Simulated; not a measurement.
# linear Rh chain, moments started antiparallel: period, moment and channels by functional

How many channels does the linear Rh chain, moments started antiparallel carry, and how sure is the answer?

Calculated with an electronic-structure code; DFT PBE, plane waves, PAW; relaxation of a chain's period, in the first sound run; inputs show where later runs differ.

### Step 1. The structure

The cell holds 2 atoms: 2 Rh. Its edges and angles: a = 7.500 Å, b = 7.500 Å, c = 5.396 Å, α = 90.0°, β = 90.0°, γ = 90.0°. Vacuum lies along a and b. The structure's axis is c.

### Step 2. The relaxed wire, level PBE, cutoff 420 eV

Band widths follow the bond lengths, so the chain is relaxed first. The atoms and the third cell vector are free; the box across stays fixed as vacuum. Moments are seeded so that a magnetic state can form if it lies lower. A Fermi-Dirac smearing is set since the result may be a metal. The pressure printed is a third of the stress's trace over the whole box, vacuum included; only the stress along the axis is relaxed.

File input.yaml:

```yaml
crystal:
  lattice:
    - [7.5, 0.0, 0.0]
    - [0.0, 7.5, 0.0]
    - [0.0, 0.0, 5.396]
  atoms:
    - { symbol: Rh, position: [0.5, 0.5, 0.0], spin: 1.0 }
    - { symbol: Rh, position: [0.5, 0.5, 0.5], spin: -1.0 }
magnetization:
  spin_polarized: true
kpoints:
  mp_grid: { grid: [1, 1, 15] }
scf:
  occupations: { method: fermi_dirac, width: 0.05 }
hamiltonian:
  xc: pbe
relax:
  cell: { fix: [a, b, alpha, beta, gamma] }
  max_steps: 60
```

Launch:

```
$ dft run input.yaml --threads 4 --pin off --max-ram 8192MiB --backend cpu --events-out ev --progress --plain --runs-dir out
```

Numbers of over 12 decimals in the logs are rounded to 6 here.

The program printed:

```text
Engine: dft, x86_64-unknown-linux-gnu
Pseudopotentials: kind: paw
Pseudopotential: Rh, paw, valence charge 17, recommended cutoff 420 eV (normal), Rh.paw
Functional definition: PBE
  parameter kappa = 0.804
  parameter beta = 0.066725
  exchange = pbe_x(kappa = kappa, mu = beta*pi^2/3)
  correlation = pbe_c(beta = beta)
Crystal: 2 atoms, lattice volume = 303.525 Å³
Basis set: ecut = 420 eV, 5939 PW (Γ), exchange–correlation on 108×108×80 points (8 copies of the dense FFT grid, shifted against one another)
Bands: 22, of which v1, the nominal top of the filled ones, is band 17 counted from 1 (16 counted from 0)
Symmetry: 16 space group operations
Space group: P4/mmm (ITA 123), of the structure as read, at distance tolerance 6.7e-5 Å
Magnetic group: BNS 123.348 (UNI 1008), of the structure as read, at distance tolerance 6.7e-5 Å
k-points: 8 of 15
Non-local potential: Rh, projectors of the file, l = 0: 3, l = 1: 2, l = 2: 2, l = 3: 1
PAW form: soft (Blöchl's): semilocal exchange-correlation on the pseudo side does not see the compensation charge
PAW one-centre angular grid: Rh, 590 points (default); XC on 64 Gauss nodes
Initial density: superposition of atomic densities (neutral atoms: chi_scale 0, normalization atom)
Starting moments: Σ|m| = 2 μB on 2 of 2 sites
Starting magnetic order: antiferromagnet; a translation exchanges its spin sublattices: spin-degenerate at every k-point
Initial wavefunctions: pseudopotential atomic-orbital guess
Functional: x = pbe(κ = 0.804, μ = 0.219515), c = pbe(β = 0.066725)
iter 1 solved again at ethr=7.82e-4 eV; its pass at ethr=3.10e-3 eV (dr2=2.66e-1 eV) is discarded
SCF iter   1: F=—  HF=-12797.582064 eV  |F-HF|=—  |Δ(HF+E_count)|=         —  Δρ=8.65e-3 (↑8.65e-3 ↓8.65e-3)  dr2=2.71e-1  dr2_m=2.52e-2  M=0.000 μB ∫|m|=2.011 μB  β_m=0.30  ethr=7.82e-4  ⟨swp⟩=1.0  Hψ=1031  notcnv=0
Mixer restart at iter 1: flushing history
preconditioner: auto → LDOS  [metal: Δε(μ)=0.031 eV  Ē_g=3.395 eV  σ=0.050 eV  W_gap=0.15  n_scr=38 (ndim 8)  ℏωp=9.0 eV  f_vac=0.687  D(μ)=21.65/eV (n_scr^D=242)]
spin=Collinear: LDOS preconditioning applied to the charge; magnetization (m = ρ↑ − ρ↓) channel mixes plain (no charge-response kernel on spin).
SCF iter   2: F=—  HF=-12797.684059 eV  |F-HF|=—  |Δ(HF+E_count)|=         —  Δρ=1.07e-2 (↑1.07e-2 ↓1.07e-2)  dr2=2.13e-1  dr2_m=1.23e-1  M=0.000 μB ∫|m|=1.774 μB  β_m=1.00  ethr=7.82e-4  ⟨swp⟩=1.2  Hψ=178  notcnv=0
Mixer restart at iter 2: flushing history
SCF iter   3: F=—  HF=-12797.723739 eV  |F-HF|=—  |Δ(HF+E_count)|=   3.97e-2  Δρ=3.08e-3 (↑3.08e-3 ↓3.08e-3)  dr2=2.28e-2  dr2_m=1.83e-2  M=0.000 μB ∫|m|=1.756 μB  β_m=0.30  ethr=1.47e-4  ⟨swp⟩=2.2  Hψ=354  notcnv=0
SCF iter   4: F=—  HF=-12797.732289 eV  |F-HF|=—  |Δ(HF+E_count)|=   8.55e-3  Δρ=2.49e-3 (↑2.49e-3 ↓2.49e-3)  dr2=1.07e-2  dr2_m=1.24e-2  M=0.000 μB ∫|m|=1.750 μB  β_m=0.65  ethr=6.71e-5  ⟨swp⟩=2.0  Hψ=263  notcnv=0
SCF iter   5: F=—  HF=-12797.752437 eV  |F-HF|=—  |Δ(HF+E_count)|=   2.01e-2  Δρ=1.34e-3 (↑1.34e-3 ↓1.34e-3)  dr2=4.03e-3  dr2_m=3.23e-3  M=0.000 μB ∫|m|=1.712 μB  β_m=0.81  ethr=3.14e-5  ⟨swp⟩=2.0  Hψ=352  notcnv=0
SCF iter   6: F=—  HF=-12797.755381 eV  |F-HF|=—  |Δ(HF+E_count)|=   2.94e-3  Δρ=6.42e-4 (↑6.42e-4 ↓6.42e-4)  dr2=7.08e-4  dr2_m=6.39e-4  M=0.000 μB ∫|m|=1.657 μB  β_m=0.91  ethr=1.19e-5  ⟨swp⟩=2.0  Hψ=352  notcnv=0
SCF iter   7: F=—  HF=-12797.756985 eV  |F-HF|=—  |Δ(HF+E_count)|=   1.60e-3  Δρ=6.87e-4 (↑6.87e-4 ↓6.87e-4)  dr2=4.75e-4  dr2_m=7.66e-4  M=0.000 μB ∫|m|=1.599 μB  β_m=0.69  ethr=2.08e-6  ⟨swp⟩=2.0  Hψ=350  notcnv=0
SCF iter   8: F=—  HF=-12797.758166 eV  |F-HF|=—  |Δ(HF+E_count)|=   1.18e-3  Δρ=4.87e-4 (↑4.87e-4 ↓4.87e-4)  dr2=2.87e-4  dr2_m=3.69e-4  M=0.000 μB ∫|m|=1.522 μB  β_m=0.53  ethr=1.40e-6  ⟨swp⟩=2.0  Hψ=324  notcnv=0
SCF iter   9: F=—  HF=-12797.758818 eV  |F-HF|=—  |Δ(HF+E_count)|=   6.52e-4  Δρ=2.34e-4 (↑2.34e-4 ↓2.34e-4)  dr2=5.85e-5  dr2_m=7.59e-5  M=0.000 μB ∫|m|=1.444 μB  β_m=0.96  ethr=8.44e-7  ⟨swp⟩=2.0  Hψ=390  notcnv=0
SCF iter  10: F=—  HF=-12797.759020 eV  |F-HF|=—  |Δ(HF+E_count)|=   2.02e-4  Δρ=1.66e-4 (↑1.66e-4 ↓1.66e-4)  dr2=4.15e-5  dr2_m=4.55e-5  M=0.000 μB ∫|m|=1.387 μB  β_m=0.98  ethr=1.72e-7  ⟨swp⟩=3.1  Hψ=373  notcnv=0
SCF iter  11: F=—  HF=-12797.758990 eV  |F-HF|=—  |Δ(HF+E_count)|=   3.07e-5  Δρ=1.77e-4 (↑1.77e-4 ↓1.77e-4)  dr2=2.28e-5  dr2_m=6.46e-5  M=0.000 μB ∫|m|=1.421 μB  β_m=0.85  ethr=1.22e-7  ⟨swp⟩=2.1  Hψ=327  notcnv=0
SCF iter  12: F=—  HF=-12797.759053 eV  |F-HF|=—  |Δ(HF+E_count)|=   6.29e-5  Δρ=3.95e-5 (↑3.95e-5 ↓3.95e-5)  dr2=2.47e-6  dr2_m=1.86e-6  M=0.000 μB ∫|m|=1.399 μB  β_m=0.92  ethr=6.71e-8  ⟨swp⟩=2.1  Hψ=325  notcnv=0
SCF iter  13: F=—  HF=-12797.759054 eV  |F-HF|=—  |Δ(HF+E_count)|=   1.79e-6  Δρ=1.49e-5 (↑1.49e-5 ↓1.49e-5)  dr2=4.75e-7  dr2_m=2.28e-7  M=0.000 μB ∫|m|=1.398 μB  β_m=0.85  ethr=7.28e-9  ⟨swp⟩=2.0  Hψ=324  notcnv=0
SCF iter  14: F=—  HF=-12797.759054 eV  |F-HF|=—  |Δ(HF+E_count)|=   8.06e-8  Δρ=8.35e-6 (↑8.35e-6 ↓8.35e-6)  dr2=4.20e-8  dr2_m=1.53e-7  M=0.000 μB ∫|m|=1.400 μB  β_m=0.89  ethr=1.40e-9  ⟨swp⟩=2.0  Hψ=324  notcnv=0
SCF iter  15: F=—  HF=-12797.759054 eV  |F-HF|=—  |Δ(HF+E_count)|=   1.33e-7  Δρ=3.59e-6 (↑3.59e-6 ↓3.59e-6)  dr2=8.70e-9  dr2_m=2.82e-8  M=0.000 μB ∫|m|=1.399 μB  β_m=0.87  ethr=1.23e-10  ⟨swp⟩=2.0  Hψ=324  notcnv=0
SCF iter  16: F=—  HF=-12797.759054 eV  |F-HF|=—  |Δ(HF+E_count)|=   2.62e-8  Δρ=9.09e-7 (↑9.09e-7 ↓9.09e-7)  dr2=4.92e-10  dr2_m=1.90e-9  M=0.000 μB ∫|m|=1.399 μB  β_m=0.94  ethr=2.56e-11  ⟨swp⟩=2.0  Hψ=324  notcnv=0
SCF iter  17: F=-12797.759054 eV  HF=-12797.759054 eV  |F-HF|=7.64e-11  |Δ(HF+E_count)|=   1.66e-9  Δρ=3.23e-7 (↑3.23e-7 ↓3.23e-7)  dr2=1.53e-10  dr2_m=1.60e-10  M=0.000 μB ∫|m|=1.399 μB  ethr=1.45e-12  ⟨swp⟩=1.0  Hψ=538  notcnv=0
SCF 1 converged in 17 iterations: F = -12797.759054 eV  dr2 = 1.53e-10
  greatest PAW one-centre occupation: 1.000 electrons in one spin orbital (limit 2), on the Rh atom at site 1 (counted from 0), in its partial waves of l = 0
relax step   1: F+E_penalty+E_count = -12797.75905437 eV  Δ(F+E_penalty+E_count) = +0.000e0 eV  max|allowed force component| = 0.000e0 eV/Å  Δτ_max = 0.0000 Å  P = -2.143 GPa  Ω = 303.525 Å³  fix = [a, b, alpha, beta, gamma]  reactions: a -0.124, b -0.124 GPa  (17 SCF iters, dr2 threshold 1.00e-7 eV, accepted)
Crystal: 2 atoms, lattice volume = 288.728 Å³
Basis set: ecut = 420 eV, 5689 PW (Γ), exchange–correlation on 108×108×80 points (8 copies of the dense FFT grid, shifted against one another)
Initial density: handed on by an earlier stage of this run
[...]
SCF 3 converged in 10 iterations: F = -12798.919967 eV  dr2 = 3.41e-9
relax step   3: F+E_penalty+E_count = -12798.91996700 eV  Δ(F+E_penalty+E_count) = -5.618e-1 eV  max|allowed force component| = 0.000e0 eV/Å  Δτ_max = 0.0000 Å  P = -1.893 GPa  Ω = 273.931 Å³  energy of the carried Pulay correction = +2.957e-3 eV  fix = [a, b, alpha, beta, gamma]  reactions: a -0.147, b -0.147 GPa  (10 SCF iters, dr2 threshold 2.00e-7 eV, accepted)
[...]
relax step   4: F+E_penalty+E_count = -12799.29859037 eV  Δ(F+E_penalty+E_count) = -3.786e-1 eV  max|allowed force component| = 0.000e0 eV/Å  Δτ_max = 0.0000 Å  P = -0.889 GPa  Ω = 259.134 Å³  energy of the carried Pulay correction = +4.468e-3 eV  fix = [a, b, alpha, beta, gamma]  reactions: a -0.151, b -0.151 GPa  (9 SCF iters, dr2 threshold 2.00e-7 eV, accepted)
[...]
relax step   5: F+E_penalty+E_count = -12799.32035289 eV  Δ(F+E_penalty+E_count) = -2.176e-2 eV  max|allowed force component| = 0.000e0 eV/Å  Δτ_max = 0.0000 Å  P = +0.628 GPa  Ω = 247.551 Å³  energy of the carried Pulay correction = +5.671e-3 eV  fix = [a, b, alpha, beta, gamma]  reactions: a -0.154, b -0.154 GPa  (8 SCF iters, dr2 threshold 2.00e-7 eV, accepted)
[...]
relax step   6: F+E_penalty+E_count = -12799.35171754 eV  Δ(F+E_penalty+E_count) = -3.136e-2 eV  max|allowed force component| = 0.000e0 eV/Å  Δτ_max = 0.0000 Å  P = -0.091 GPa  Ω = 252.305 Å³  energy of the carried Pulay correction = +5.175e-3 eV  fix = [a, b, alpha, beta, gamma]  reactions: a -0.153, b -0.153 GPa  (8 SCF iters, dr2 threshold 2.00e-7 eV, accepted)
Basis set: ecut = 420 eV, 4975 PW (Γ), exchange–correlation on 108×108×60 points (8 copies of the dense FFT grid, shifted against one another)
Initial wavefunctions: pseudopotential atomic-orbital guess (no wavefunctions were taken with the density)
iter 1 solved again at ethr=6.30e-7 eV; its pass at ethr=3.10e-3 eV (dr2=2.14e-4 eV) is discarded
SCF iter   1: F=—  HF=-12799.345426 eV  |F-HF|=—  |Δ(HF+E_count)|=         —  Δρ=2.21e-4 (↑2.21e-4 ↓2.21e-4)  dr2=8.71e-5  dr2_m=8.06e-12  M=0.000 μB ∫|m|=0.000 μB  β_m=0.65  ethr=6.30e-7  ⟨swp⟩=3.0  Hψ=1255  notcnv=0
preconditioner: auto → LDOS  [metal: Δε(μ)=0.101 eV  Ē_g=4.521 eV  σ=0.050 eV  W_gap=0.44  n_scr=8 (ndim 8)  ℏωp=9.9 eV  f_vac=0.703  D(μ)=7.52/eV (n_scr^D=46)]
spin=Collinear: LDOS preconditioning applied to the charge; magnetization (m = ρ↑ − ρ↓) channel mixes plain (no charge-response kernel on spin).
SCF iter   2: F=—  HF=-12799.345143 eV  |F-HF|=—  |Δ(HF+E_count)|=   2.83e-4  Δρ=5.11e-5 (↑5.11e-5 ↓5.11e-5)  dr2=5.32e-6  dr2_m=1.01e-11  M=0.000 μB ∫|m|=0.000 μB  β_m=0.50  ethr=2.56e-7  ⟨swp⟩=2.6  Hψ=311  notcnv=0
SCF iter   3: F=—  HF=-12799.345150 eV  |F-HF|=—  |Δ(HF+E_count)|=   7.66e-6  Δρ=2.46e-5 (↑2.46e-5 ↓2.46e-5)  dr2=1.34e-6  dr2_m=4.62e-12  M=0.000 μB ∫|m|=0.000 μB  β_m=0.74  ethr=1.56e-8  ⟨swp⟩=2.0  Hψ=223  notcnv=0
SCF iter   4: F=—  HF=-12799.345154 eV  |F-HF|=—  |Δ(HF+E_count)|=   3.30e-6  Δρ=6.00e-6 (↑6.00e-6 ↓6.00e-6)  dr2=1.09e-7  dr2_m=7.62e-13  M=0.000 μB ∫|m|=0.000 μB  β_m=0.86  ethr=3.96e-9  ⟨swp⟩=2.0  Hψ=235  notcnv=0
SCF iter   5: F=—  HF=-12799.345154 eV  |F-HF|=—  |Δ(HF+E_count)|=   3.02e-7  Δρ=1.58e-6 (↑1.58e-6 ↓1.58e-6)  dr2=1.15e-8  dr2_m=1.40e-13  M=0.000 μB ∫|m|=0.000 μB  β_m=0.70  ethr=3.20e-10  ⟨swp⟩=2.6  Hψ=312  notcnv=0
SCF iter   6: F=—  HF=-12799.345154 eV  |F-HF|=—  |Δ(HF+E_count)|=   1.15e-8  Δρ=3.62e-7 (↑3.62e-7 ↓3.62e-7)  dr2=9.36e-10  dr2_m=5.99e-14  M=0.000 μB ∫|m|=0.000 μB  β_m=0.85  ethr=3.40e-11  ⟨swp⟩=2.9  Hψ=308  notcnv=0
SCF iter   7: F=—  HF=-12799.345155 eV  |F-HF|=—  |Δ(HF+E_count)|=   6.85e-7  Δρ=1.67e-7 (↑1.67e-7 ↓1.67e-7)  dr2=1.01e-10  dr2_m=2.86e-14  M=0.000 μB ∫|m|=0.000 μB  β_m=0.66  ethr=2.75e-12  ⟨swp⟩=3.0  Hψ=343  notcnv=0
SCF iter   8: F=—  HF=-12799.345155 eV  |F-HF|=—  |Δ(HF+E_count)|=  5.09e-11  Δρ=6.32e-8 (↑6.32e-8 ↓6.32e-8)  dr2=7.97e-12  dr2_m=4.99e-15  M=0.000 μB ∫|m|=0.000 μB  β_m=0.83  ethr=1.00e-12  ⟨swp⟩=2.6  Hψ=271  notcnv=0
SCF iter   9: F=-12799.345155 eV  HF=-12799.345155 eV  |F-HF|=7.28e-12  |Δ(HF+E_count)|=  3.64e-11  Δρ=1.39e-8 (↑1.39e-8 ↓1.39e-8)  dr2=7.23e-13  dr2_m=7.39e-17  M=0.000 μB ∫|m|=0.000 μB  ethr=1.00e-12  ⟨swp⟩=4.0  Hψ=729  notcnv=0
the starting moments were not kept: the SCF closed with an absolute magnetisation of 8.9e-9 μB, where they sum to 2 μB in size (2 sites). That is at most 0.1 of that sum. Measured as dr2_m measures the in/out step, that magnetisation stands 1.1e-17 eV from none, at or under the dr2_threshold of 2.0e-11 eV: it is no larger than a step whose dr2_m would equal this threshold.
SCF 7 converged in 9 iterations: F = -12799.345155 eV  dr2 = 7.23e-13
relax step   7: F+E_penalty+E_count = -12799.34515455 eV  Δ(F+E_penalty+E_count) = +6.563e-3 eV  max|allowed force component| = 0.000e0 eV/Å  Δτ_max = 0.0000 Å  P = -0.094 GPa  Ω = 252.305 Å³  fix = [a, b, alpha, beta, gamma]  reactions: a -0.151, b -0.151 GPa  stress off target by 1.99e-2 GPa on what of the cell is left free  SCF on the basis re-selected at this cell (its energy is not comparable with the rows above)  (9 SCF iters)
basis re-selected at this cell: Δ(F+E_penalty+E_count) = +6.563e-3 eV, ΔP = -0.003 GPa vs the last step (what re-selecting the basis moved, of the pressure what is left beyond the Pulay correction that the steps carried, after the strain that the cell walked since its last selection, with what the two solves' SCF thresholds leave and, on support functions, any second-order correction that the steps lacked; it is no measure of the basis error at this ecutwfc). The dense FFT grid was sized anew with the basis: this SCF ran on 54×54×30 points, the steps before it on 54×54×40, so part of this shift can come from that change (see relax.cell in the input reference). [rest of the remark cut]
SCF converged after 9 iterations
Magnetization: 0.0000 μB (17.0000 up, 17.0000 down)
Absolute magnetization: 0.0000 μB (∫|ρ↑−ρ↓|, with the PAW one-centre terms)
Spin contamination: 0.0000 ħ² per cell (⟨S²⟩ above its minimum at these occupations)
Per-site moments (μB) at R_I (Å): [(-1.8988099218883157e-9, 0.925119), (1.8988099218883157e-9, 0.925119)]
Free energy (F): -12799.345155 eV
Harris-Foulkes:  -12799.345155 eV  (|F-HF|=7.28e-12)
Internal energy: -12799.284309 eV  (E = F + TS)
E sigma→0 (E₀):  -12799.314732 eV
Entropy (-TS):   -0.060845 eV (-30.423 meV/atom)
Fermi energy:    -2.320521 eV
--- Per-component energies (eV) ---
  E_band       = -969.302343
  E_kinetic    = 1147.248694
  E_local      = -10736.645571  (includes V_loc(G=0)·N_el)
  E_nonlocal   = 721.603867
  E_hartree    = 4498.314667
  E_xc         = -436.783969
  E_vxc        = -547.135239  (∫ρ·V_xc dr)
  E_paw        = -7179.367070  (= ΣΔE_a)
  E_vpaw       = -551.005313  (= ΣTr[D̂ρ^β])
  E_aug_tail   = 0.001815  (compensation charges beyond the density's cutoff)
  E_ewald      = -813.656744
  E_smearing   = -0.060845  (= −TS)
  E_closure    = -0.000000  (closes the sum)
  Σ components = -12799.345155   (vs F -12799.345155, Δ=0.00e0)
--- Forces (eV/Å), atoms counted from 1 ---
  atom   1  Rh     0.00000000     0.00000000     0.00000000
  atom   2  Rh     0.00000000    -0.00000000     0.00000000
  max |Σ_I F_I| component: 2.52e-29 eV/Å
--- Stress (GPa, compression-positive) ---
       -0.151219       0.000000       0.000000
        0.000000      -0.151219       0.000000
        0.000000       0.000000       0.019932
  P = ⅓ Tr σ = -0.0942 GPa (-0.942 kbar)
--- Relaxed structure (6 steps of the walk, 6 accepted, 1 SCFs on fresh bases) ---
  F+E_penalty+E_count = -12799.34515455 eV   max|allowed force component| = 0.000e0 eV/Å   (the final SCF, on the basis selected at the relaxed cell)
  cell:  # Å, volume = 252.3052 Å³
    - [7.5, 0.0, 0.0]
    - [0.0, 7.5, 0.0]
    - [0.0, 0.0, 4.485427]
  atoms:
    - { symbol: Rh, position: [0.5, 0.5, 0.0] }
    - { symbol: Rh, position: [0.5, 0.5, 0.5] }
```

Run time: 17 s. Hardware: 4 threads of Intel Xeon 6975P-C (Granite Rapids), shared host; peak memory 0.65 GiB; 29 s of CPU time.

Relaxation path:

```csv
step,energy less that of the first step (eV),largest force component (eV/Å),pressure (GPa),volume (Å³)
1,0.0000,0.0000,-2.14,303.53
2,-0.5991,0.0000,-2.27,288.73
3,-1.1609,0.0000,-1.89,273.93
4,-1.5395,0.0000,-0.89,259.13
5,-1.5613,0.0000,0.63,247.55
6,-1.5927,0.0000,-0.09,252.31
7*,-1.5861,0.0000,-0.09,252.31
```

Relaxation steps marked * repeat the geometry before them on a plane-wave basis chosen anew for their cell, so energy and pressure can jump there.

The run keeps the 16 symmetry operations that it works with, so distortions that break them were not tested.

```csv
cell as run,before,after,change
c (Å),5.396,4.485,-16.9 %
```

Final coordinates:

```
Rh
1.0
     7.50000    0.00000    0.00000
     0.00000    7.50000    0.00000
     0.00000    0.00000    4.48543
Rh
2
Direct
  0.50000 0.50000 0.00000
  0.50000 0.50000 0.50000
```

This step gave:

* energy at zero smearing: -12799.3147 eV
* cell length along the wire: 4.485 Å

The cell's length comes to 4.485 Å with no moment. The two atoms stand evenly on a line, so the true period is half of it. That is -17 % against the start, more than a small adjustment.

The cell shrank by 16.9 % in its periodic edges.

(Continued in part 2 of 4.)

[Logs are printed without paths, hosts, clocks, repeated set-up lines and the standing remarks that a program may print on its own settings, such as how far it seeks lower states.]

[Hosts, paths, dates, database ids (printed as entryN), source tags and the programs' standing remarks are cut or masked in the printed files.]
